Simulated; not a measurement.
## How the smearing shapes the phonons of Al-Zn-Al stack of (111) layers

Aim: see how the phonons of Al-Zn-Al stack of (111) layers along the first symmetry line respond to the electronic smearing. The first relaxation steps of the session are not shown, so no cell shown is the starting entry, unless a step says so.

Calculated with an electronic-structure code; DFT PBEsol, scalar-relativistic, plane waves, PAW; PAW set soft_1.

## (1) The cell after earlier relaxation steps

The cell holds 3 atoms: 2 Al and 1 Zn. Cell: a = 2.741 Å, b = 2.741 Å, c = 32.866 Å, α = 90.0°, β = 90.0°, γ = 120.0°. Vacuum lies along c.

## (2) Tight relaxation

Phonons are second derivatives about the minimum, so the remaining forces must be small: the thresholds are tightened. Earlier relaxation steps are not shown.

The input, input.yaml:

```yaml
crystal:
  lattice:
    - [2.7407144024, 0.0, 0.0]
    - [-1.3703572012, 2.373528297, 0.0]
    - [0.0, 0.0, 32.8662397607]
  atoms:
    - { symbol: Al, position: [0.0, 0.0, 0.1662888471] }
    - { symbol: Zn, position: [0.3333333333, 0.6666666667, 0.2363081404] }
    - { symbol: Al, position: [0.6666666667, 0.3333333333, 0.3063274337] }
  periodic: [true, true, false]
kpoints:
  mp_grid: { grid: [12, 12, 1] }
hamiltonian:
  xc: pbesol
  pseudopotentials: { kind: paw, paw: { folder: soft_1 }, xc_functional: pbe }
scf:
  occupations: { method: methfessel_paxton, width: 0.2 }
output:
  forces: true
  stress: true
  eigenvalues: true
  write_density: true
  write_potential: true
  elf: true
  volumetric_format: npy
relax:
  adjacent_minimum: "off"
  f_tol: 0.001
  max_steps: 60
  cell: { stress_2d_tol: 0.002 }
```

Command:

```console
dft run input.yaml --threads 4 --pin off --max-ram 12288MiB --backend cpu --events-out ev --progress --plain --runs-dir out
```

Numbers of over 12 decimals in the logs are rounded to 6 here.

Output:

```text
[the first part of the log is left out]
  E_vpaw       = -422.502690  (= ΣTr[D̂ρ^β])
  E_aug_tail   = -0.000256  (compensation charges beyond the density's cutoff)
  E_ewald      = 13834.711299
  E_core_change = 0.835634  (= ΣΔE_core)
  E_smearing   = -0.001470  (= −TS)
  E_closure    = 0.000000  (closes the sum)
  Σ components = -4329.232346   (vs F -4329.232346, Δ=0.00e0)
--- Forces (eV/Å), atoms counted from 1 ---
  atom   1  Al     0.00000000    -0.00000000    -0.00001039
  atom   2  Zn     0.00000000     0.00000000     0.00000000
  atom   3  Al     0.00000000     0.00000000     0.00001039
  max |Σ_I F_I| component: 0.00e0 eV/Å
--- 2D stress c σ (N/m, compression-positive) ---
       -0.000029      -0.000000       0.000000
        0.000000      -0.000029       0.000000
        0.000000       0.000000      -0.000000
  P = ½ c Tr σ = -0.0000 N/m
--- Band table (eV; the first three rows and the last of 19) ---
  k-point 0: bands = ["-14.5906", "-13.1735", "-12.2508", "-11.6334", "-11.6334", "-11.2557", "-11.2557", "-9.8907", "-7.0678", "-3.1688", "-0.9881 (-0.9886°)", "0.0040", "0.4552"]
  k-point 1: bands = ["-14.4040", "-13.0182", "-12.1839", "-11.6555", "-11.5924", "-11.2744", "-11.2638", "-9.7490", "-6.8654", "-3.0067", "-0.8033 (-0.8039°)", "0.1856", "0.6389"]
  k-point 2: bands = ["-13.8538", "-12.5956", "-12.0339", "-11.6876", "-11.4786", "-11.2856", "-11.2683", "-9.2991", "-6.2763", "-2.5216", "-0.2613 (-0.2618°)", "0.7303", "1.1808"]
  k-point 18: bands = ["-11.7570", "-11.7570", "-11.6306", "-11.6306", "-11.4887", "-5.8619", "-5.4821", "-5.4821", "-5.4015", "-3.9833", "-3.9833", "-1.3393", "-1.2574"]
  ° read free of the cell's end (the report's vacuum.weakly_bound_levels)
--- Relaxed structure (3 steps of the walk, 3 accepted, 1 SCFs on fresh bases) ---
  F+E_penalty+E_count = -4329.23234595 eV   max|allowed force component| = 1.039e-5 eV/Å   (the final SCF, on the basis selected at the relaxed cell)
  cell:  # Å, volume = 213.8287 Å³
    - [2.740897, 0.0, 0]
    - [-1.370448, 2.373686, 0]
    - [0, 0, 32.8662397607]
  atoms:
    - { symbol: Al, position: [0, 0, 0.166285] }
    - { symbol: Zn, position: [0.333333, 0.666667, 0.2363081404] }
    - { symbol: Al, position: [0.666667, 0.333333, 0.306331] }
```

The job ended after 6.2 s (4 threads of Intel Xeon Platinum 8488C (Sapphire Rapids), shared host; peak memory 0.55 GiB; 21 s of CPU time).

Little changed from the start: no atom moved by 0.005 Å and no cell edge by 0.1 %.

Numbers from this step:

| Property | Result |
| --- | --- |
| metallic on mesh | yes |
| gap on the k-mesh | 0 eV |

Valence density in the ca plane at fractional y = 0.333, with atoms of Al within 0.2 Å of it. It is the smooth field of the valence electrons, not physical close to the nuclei.

Ten even steps from '0' (0.00 e/Å³) to '9' (0.69 e/Å³), each cell a mean:
```
00000000000012333222343322222221000000000000
00000000000012332212222222211121000000000000
00000000000012332211222222100111000000000000
00000000000012332212233222211121000000000000
00000000000012333222354322222221000000000000
00000000000012333223587422233211000000000000
00000000000012333333698422233211000000000000
00000000000012333223576422233211000000000000
```
Columns run along c (16.0 Å, from fractional 0.00 to 0.49 of the cell), rows up along a (2.7 Å). Atoms in or near the plane, at fractional coordinates: Al at (0.31, 0.67).

Electrostatic potential energy in the ca plane at fractional y = 0.333, with atoms of Al within 0.2 Å of it. With pseudopotentials it is smooth inside the atoms' cores, unlike the true potential.

Ten even steps from '0' (-20 eV) to '9' (0 eV), each cell a mean:
```
99999999999987556788766775100158999999999999
99999999999998777888888873067127899999999999
99999999999998878899888872199216899999999999
99999999999998777888877873055027999999999999
99999999999987545787645776200268999999999999
99999999999975212677301577655689999999999999
99999999999974101576200578766789999999999999
99999999999975213677412677643578999999999999
```
Columns run along c (16.0 Å, from fractional 0.00 to 0.49 of the cell; values clipped at the 3rd and 97th percentile), rows up along a (2.7 Å). Atoms in or near the plane, at fractional coordinates: Al at (0.31, 0.67).

ELF in the ca plane at fractional y = 0.333, with atoms of Al within 0.2 Å of it. It is the smooth field of the valence electrons, not physical close to the nuclei.

Values, 5 rows by 16 columns, each cell a mean:
```
0.00 0.00 0.01 0.14 0.58 0.70 0.37 0.24 0.33 0.41 0.35 0.54 0.11 0.01 0.00 0.00
0.00 0.00 0.01 0.13 0.57 0.67 0.30 0.26 0.42 0.32 0.27 0.54 0.13 0.01 0.00 0.00
0.00 0.00 0.01 0.14 0.58 0.70 0.38 0.24 0.33 0.41 0.37 0.53 0.11 0.01 0.00 0.00
0.00 0.00 0.01 0.14 0.58 0.61 0.47 0.20 0.22 0.49 0.71 0.47 0.08 0.00 0.00 0.00
0.00 0.00 0.01 0.14 0.58 0.60 0.48 0.20 0.22 0.49 0.71 0.47 0.08 0.00 0.00 0.00
```
Columns run along c (16.0 Å, from fractional 0.00 to 0.49 of the cell), rows up along a (2.7 Å). Atoms in or near the plane, at fractional coordinates: Al at (0.31, 0.67).

## (3) Wavevectors along a line: Fermi–Dirac smearing of 0.1 eV

The smearing blurs the Fermi surface that screens the phonons; a Fermi–Dirac width is an electronic temperature.

The input, input.yaml:

```yaml
crystal:
  lattice:
    - [2.7408968214, 0.0, 0.0]
    - [-1.3704484107, 2.3736862765, 0.0]
    - [0.0, 0.0, 32.8662397607]
  atoms:
    - { symbol: Al, position: [0.0, 0.0, 0.1662853208] }
    - { symbol: Zn, position: [0.3333333333, 0.6666666667, 0.2363081404] }
    - { symbol: Al, position: [0.6666666667, 0.3333333333, 0.30633096] }
  periodic: [true, true, false]
kpoints:
  mp_grid: { grid: [18, 18, 1] }
hamiltonian:
  xc: pbesol
  pseudopotentials: { kind: paw, paw: { folder: soft_1 }, xc_functional: pbe }
scf:
  occupations: { method: fermi_dirac, width: 0.1 }
output:
  eigenvalues: true
phonons:
  method: dfpt
  qpoints:
    - [0, 0, 0]
    - [0.166666667, 0.0, 0.0]
    - [0.333333333, 0.0, 0.0]
    - [0.5, 0.0, 0.0]
```

Output:

```text
Warning: crystal.symmetry: narrowed to the stabiliser of the run's FFT grids — unitary ops 12 → 6. A phonons.method: dfpt run fills in the rows of the dynamical matrix that it does not solve by its symmetry operations, which is exact only for operations that map its FFT grids onto themselves: filled in by any other, the frequencies could depend on the order in which like atoms are typed, or, by more than the grids' own error, on where the crystal sits among the grids' points. Excluded: 6 operations. The run can therefore solve more perturbations, solve them on more k-points, or both, and cost more. [rest of the remark cut]
The run solves and reports these wavevectors of phonons.qpoints, in the list's order, at another value: [0.166666667, 0.0, 0.0] as [0.166667, 0.0, 0.0], [0.333333333, 0.0, 0.0] as [0.333333, 0.0, 0.0].
[...]
Crystal: 3 atoms, lattice volume = 213.829 Å³
Basis set: ecut = 420 eV, 4171 PW (Γ), exchange–correlation on 40×40×450 points (8 copies of the dense FFT grid, shifted against one another)
Bands: 13, of which v1, the nominal top of the filled ones, is band 9 counted from 1 (8 counted from 0)
Symmetry: 12 space group operations
k-points: 37 of 324 (irreducible under 6 space group operations, time reversal used)
[...]
SCF iter   1: F=—  HF=-4329.893848 eV  |F-HF|=—  |Δ(HF+E_count)|=         —  Δρ=2.85e-2  dr2=2.28e0  ethr=3.10e-3  ⟨swp⟩=13.1  Hψ=5655  notcnv=0
[...]
SCF iter  10: F=-4329.233220 eV  HF=-4329.233220 eV  |F-HF|=8.46e-11  |Δ(HF+E_count)|=   1.32e-9  Δρ=1.50e-8  dr2=3.61e-13  ethr=1.00e-12  ⟨swp⟩=14.0  Hψ=4434  notcnv=0
SCF 1 converged in 10 iterations: F = -4329.233220 eV  dr2 = 3.61e-13
[...]
NSCF: frozen V_eff on 37 k-points
[...]
DFPT response loops at q = (0, 0, 0) (fractional): preconditioner auto → none (partly filled bands, converged f_vac=0.711); β = 0.50; Broyden in place of MSR1
[...]
SCF converged after 10 iterations
Free energy (F): -4329.233220 eV
[...]
Internal energy: -4329.188547 eV  (E = F + TS)
E sigma→0 (E₀):  -4329.210884 eV
Entropy (-TS):   -0.044673 eV (-14.891 meV/atom)
Fermi energy:    -3.949486 eV
[...]
--- Band table (eV; the first three rows and the last of 37) ---
  k-point 0: bands = [... 5 lower, -11.2786, -11.2786, -9.9081, -7.0858, -3.1821, -0.9942 (-0.9947°), 0.0026, 0.4534]
  k-point 1: bands = [... 5 lower, -11.2880, -11.2823, -9.8456, -6.9954, -3.1101, -0.9119 (-0.9124°), 0.0833, 0.5352]
  k-point 2: bands = [... 5 lower, -11.3052, -11.2927, -9.6529, -6.7283, -2.8940, -0.6669 (-0.6674°), 0.3254, 0.7794]
  k-point 36: bands = [... 5 lower, -5.8866, -5.5082, -5.5082, -5.4261, -4.0092, -4.0092, -1.3567, -1.2725]
  ° read free of the cell's end (the report's vacuum.weakly_bound_levels)
--- Phonons (Γ-DFPT): 6 representative perturbations + reference (Σ response iterations 22) ---
  ASR residual: 2.841e-5 → 0.000e0 eV/Å²; symmetrization residual: 4.425e-6 eV/Å²
  The last average, over the group as it would stand without the narrowing to the FFT grids, took up to 2.553e-6 eV/Å² of the zone centre's force constants
  ASR residual per site (eV/Å²): 1.18e-5 2.84e-5 1.37e-5
  Γ frequencies (cm⁻¹): 0.00 0.00 0.00 59.01 59.01 82.15 82.15 173.95 213.38
  non-analytic LO–TO correction: not included (Born effective charges unavailable; polar crystals: no LO–TO splitting at Γ)
--- Phonons (arbitrary-q DFPT): 4 explicit q-points ---
  q = [0, 0, 0] (of the zone-centre solve; hermiticity 1.79e-6, symmetrization 5.70e-14, taken by the last average 5.16e-7): -0.00 0.00 0.00 59.01 59.01 82.15 82.15 173.95 213.38
  q = [0.166667, 0, 0] (6 solved perturbations in 1485 linear systems a pass and spin channel, the states on 324 of 324 k-point pairs; hermiticity 3.70e-7, symmetrization 9.64e-10, taken by the last average 6.90e-7): 23.75 33.25 77.81 103.01 111.42 166.97 174.13 179.73 208.16
[...]
sum rule: each row above includes the acoustic sum rule's correction from the zone centre's row sums; it moved no ω² by more than (0.37 cm⁻¹)²
```

Elapsed: 3.9 min, on 4 threads; peak memory 2.2 GiB; 15 min of CPU time.

Each wavevector solved by linear response. Table of frequency by |q| along the line; 7 of 9 lines:

```tsv
|q| along the line (Å⁻¹)	mode 1 (cm⁻¹)	mode 2 (cm⁻¹)	mode 3 (cm⁻¹)	mode 4 (cm⁻¹)	mode 5 (cm⁻¹)	mode 6 (cm⁻¹)	mode 7 (cm⁻¹)
0.000	0	0	0	59.0	59.0	82.2	82.2
0.441	23.8	33.2	77.8	103	111	167	174
0.882	70.5	82.8	112	167	170	170	180
1.323	84.0	108	137	146	184	200	205
```

## (4) Wavevectors along a line: Fermi–Dirac smearing of 0.25 eV

The smearing blurs the Fermi surface that screens the phonons; a Fermi–Dirac width is an electronic temperature.

input.yaml, as its differences from that of step 3:

```diff
@@ -16,3 +16,3 @@
 scf:
-  occupations: { method: fermi_dirac, width: 0.1 }
+  occupations: { method: fermi_dirac, width: 0.25 }
 output:
```

Wider smearing eases the sum over k-points of a metal but moves the result away from its zero-temperature value.

Output:

```text
[...]
band count auto-derived: 15 (N_el = 18.0; filled up to band 9; 13 by the electrons, moments and atoms)
[...]
Crystal: 3 atoms, lattice volume = 213.829 Å³
Basis set: ecut = 420 eV, 4171 PW (Γ), exchange–correlation on 40×40×450 points (8 copies of the dense FFT grid, shifted against one another)
Bands: 15, of which v1, the nominal top of the filled ones, is band 9 counted from 1 (8 counted from 0)
Symmetry: 12 space group operations
k-points: 37 of 324 (irreducible under 6 space group operations, time reversal used)
[...]
SCF iter   1: F=—  HF=-4330.003729 eV  |F-HF|=—  |Δ(HF+E_count)|=         —  Δρ=2.85e-2  dr2=2.28e0  ethr=3.10e-3  ⟨swp⟩=13.1  Hψ=6277  notcnv=0
[...]
SCF iter  10: F=-4329.342868 eV  HF=-4329.342868 eV  |F-HF|=2.73e-11  |Δ(HF+E_count)|=  9.30e-10  Δρ=2.61e-8  dr2=1.04e-12  ethr=1.00e-12  ⟨swp⟩=15.4  Hψ=5275  notcnv=0
SCF 1 converged in 10 iterations: F = -4329.342868 eV  dr2 = 1.04e-12
[...]
SCF converged after 10 iterations
Free energy (F): -4329.342868 eV
[...]
Internal energy: -4329.091403 eV  (E = F + TS)
E sigma→0 (E₀):  -4329.217135 eV
Entropy (-TS):   -0.251465 eV (-83.822 meV/atom)
Fermi energy:    -3.974094 eV
[...]
--- Band table (eV; the first three rows and the last of 37) ---
  k-point 0: bands = [... 5 lower, -11.2819, -11.2819, -9.9127, -7.0902, -3.1874, -1.0019 (-1.0024°), -0.0106 (-0.0756°), 0.4406, ... 2 higher]
  k-point 1: bands = [... 5 lower, -11.2913, -11.2855, -9.8502, -6.9998, -3.1154, -0.9196 (-0.9201°), 0.0702 (0.0057°), 0.5223, ... 2 higher]
  k-point 2: bands = [... 5 lower, -11.3085, -11.2959, -9.6574, -6.7327, -2.8993, -0.6745 (-0.6751°), 0.3123 (0.2495°), 0.7665, ... 2 higher]
  k-point 36: bands = [... 5 lower, -5.8891, -5.5108, -5.5108, -5.4294, -4.0122, -4.0122, -1.3599, -1.2771, ... 2 higher]
  ° read free of the cell's end (the report's vacuum.weakly_bound_levels)
[...]
ASR residual: 5.304e-5 → 0.000e0 eV/Å²; symmetrization residual: 2.728e-6 eV/Å²
[...]
ASR residual per site (eV/Å²): 4.39e-5 3.64e-5 5.30e-5
  Γ frequencies (cm⁻¹): 0.00 0.00 0.00 60.39 60.39 82.14 82.14 169.14 213.32
[...]
--- Phonons (arbitrary-q DFPT): 4 explicit q-points ---
[...]
```

Elapsed: 4.4 min, on 4 threads; peak memory 2.4 GiB; 16 min of CPU time.

Each wavevector solved by linear response. Frequency against |q| along the line; 7 of 9 lines:

```tsv
|q| along the line (Å⁻¹)	mode 1 (cm⁻¹)	mode 2 (cm⁻¹)	mode 3 (cm⁻¹)	mode 4 (cm⁻¹)	mode 5 (cm⁻¹)	mode 6 (cm⁻¹)	mode 7 (cm⁻¹)
0.000	0	0	0	60.4	60.4	82.1	82.1
0.441	33.9	41.6	78.7	105	113	168	177
0.882	71.6	83.0	112	167	171	173	181
1.323	84	107	137	147	187	200	204
```

Against step 3 (now smearing width 0.25 eV), the free energy moves by -36.5 meV an atom.

(Part 1 of 2 ends here.)

[Logs are printed without paths, hosts, clocks, repeated set-up lines and the standing remarks that a program may print on its own settings, such as how far it seeks lower states.]

[Hosts, paths, dates, database ids (printed as entryN), source tags and the programs' standing remarks are cut or masked in the printed files.]
